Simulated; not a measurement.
```json
{"subject": "MgMn2Si2, from a guessed structure to a relaxed one", "lattice_ang": [[3.9131, 0.0, -0.0], [-1.9565, 3.3888, -0.0], [-0.0, -0.0, 6.1881]], "atoms": [["Mn", 0.6667, 0.3333, 0.3563], ["Mn", 0.3333, 0.6667, 0.6437], ["Si", 0.6667, 0.3333, 0.7371], ["Si", 0.3333, 0.6667, 0.2629], ["Mg", 0.0, 0.0, 1.0]], "method": "DFT, PBE, plane-wave PAW, default files, scalar-relativistic, ferromagnetic start, cell and ions relaxed at zero pressure (and 1 further level or step)", "program": "unnamed code", "settings_of_one_run": "cutoff 420 eV, 8×8×4 k-mesh, Fermi-Dirac occupations, smearing width 0.05 eV, collinear spin, starting moments 4 4 0 0 0 μB", "cost": "2 runs, 33 s in all on 4 threads of Arm Neoverse V2, shared host (the runs of this entry)", "notes": "The run is spin-polarised, with a total moment of 4.25 μB a cell (absolute 5.11). Bands cross the Fermi level, so it is a metal or semimetal at this level.", "results": {"space_group_relaxed": "P-3m1", "conventional_cell": "a = 3.913, b = 3.913, c = 6.188 Å; α = 90.0°, β = 90.0°, γ = 120.0°", "volume_per_atom": "16.41 Å³ (guess 17.41)", "total_moment": "4.25 μB in the cell of 5 atoms"}}
```

[Logs are printed without paths, hosts, clocks, repeated set-up lines and the standing remarks that a program may print on its own settings, such as how far it seeks lower states.]

[Hosts, paths, dates, database ids (printed as entryN), source tags and the programs' standing remarks are cut or masked in the printed files.]
